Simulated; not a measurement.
Records of electronic-structure calculations.

```cif
data_tlbr
_symmetry_space_group_name_H-M 'P6_3/mmc'
_symmetry_Int_Tables_number 194
_cell_length_a 5.5531
_cell_length_b 5.5531
_cell_length_c 6.5313
_cell_angle_alpha 90.000
_cell_angle_beta 90.000
_cell_angle_gamma 120.000
_cell_volume 174.42
loop_
_atom_site_label
_atom_site_type_symbol
_atom_site_symmetry_multiplicity
_atom_site_Wyckoff_symbol
_atom_site_fract_x
_atom_site_fract_y
_atom_site_fract_z
_atom_site_occupancy
Tl1 Tl 2 d 0.33333 0.66667 0.75000 1
Br1 Br 2 c 0.33333 0.66667 0.25000 1
_calc_subject 'TlBr (model cell, started as wurtzite): from the cell to its phonons'
_calc_method 'DFT PBEsol, scalar-relativistic, plane waves, PAW; PAW set soft_1'
_calc_program 'unnamed code'
_calc_settings_of_one_run 'cutoff 420 eV, 8×8×6 k-mesh, 2×2×2 q-mesh, fixed occupations, PAW set soft 1'
_calc_cost '2 runs, 14 min in all on 4 threads of Arm Neoverse V1, shared host (the runs of this entry)'
_calc_notes 'The structure was built from a prototype and need not be the compound’s stable phase. The program’s warnings: phonon interpolation lacks quadrupole term and structure snapped to symmetry. The relaxed cell left the space group of the starting entry, even within 0.1 Å, so it may not be the phase that the entry, or a measurement on it, describes. The program warns that the interpolation holds no quadrupole term, so branches close to Γ can be off in this crystal. Spin-orbit coupling is left out, which can matter for the heavy elements here. The PAW files were made for PBE and serve the other functionals too. The starting cell was built on a prototype and not taken from a measurement, so the phase need not exist. With the macroscopic field of the longitudinal modes the top of the zone-centre spectrum lies at 111 cm⁻¹, against 76 cm⁻¹ without it. These are harmonic frequencies at zero temperature: anharmonic shifts, linewidths and thermal expansion are left out.'
_calc_space_group_within_0p01_a 'P6_3/mmc'
_calc_volume_per_atom '43.6 Å³'
_calc_gap_on_the_k_mesh '2.88 eV'
_calc_highest_optical_mode_at_the_zone_centre_no_lo_to_term '76.5 cm⁻¹'
_calc_top_of_the_zone_centre_spectrum_with_the_field '111 cm⁻¹'
_calc_lowest_optical_zone_centre_mode '18.4 cm⁻¹'
_calc_mean_high_frequency_dielectric_constant '3.96'
_calc_mean_static_dielectric_constant '10.4'
_calc_largest_born_charge_third_of_the_trace '1.67 e'
_calc_lowest_mode_on_the_q_mesh_acoustic_modes_at_gamma_apart '5.0 cm⁻¹'
_calc_highest_frequency_on_the_path_or_at_a_solved_wavevector '112 cm⁻¹'
_calc_zero_point_energy_per_atom '9.99 meV'
_calc_heat_capacity_at_300_k '24.8 J/(mol atoms K)'
_calc_vibrational_entropy_at_300_k '62.5 J/(mol atoms K)'
_calc_debye_temperature_second_moment '110 K'
_calc_imaginary_modes_on_the_2x2x2_q_mesh 'none'
```

[Logs are printed without paths, hosts, clocks, repeated set-up lines and the standing remarks that a program may print on its own settings, such as how far it seeks lower states.]

[Hosts, paths, dates, database ids (printed as entryN), source tags and the programs' standing remarks are cut or masked in the printed files.]
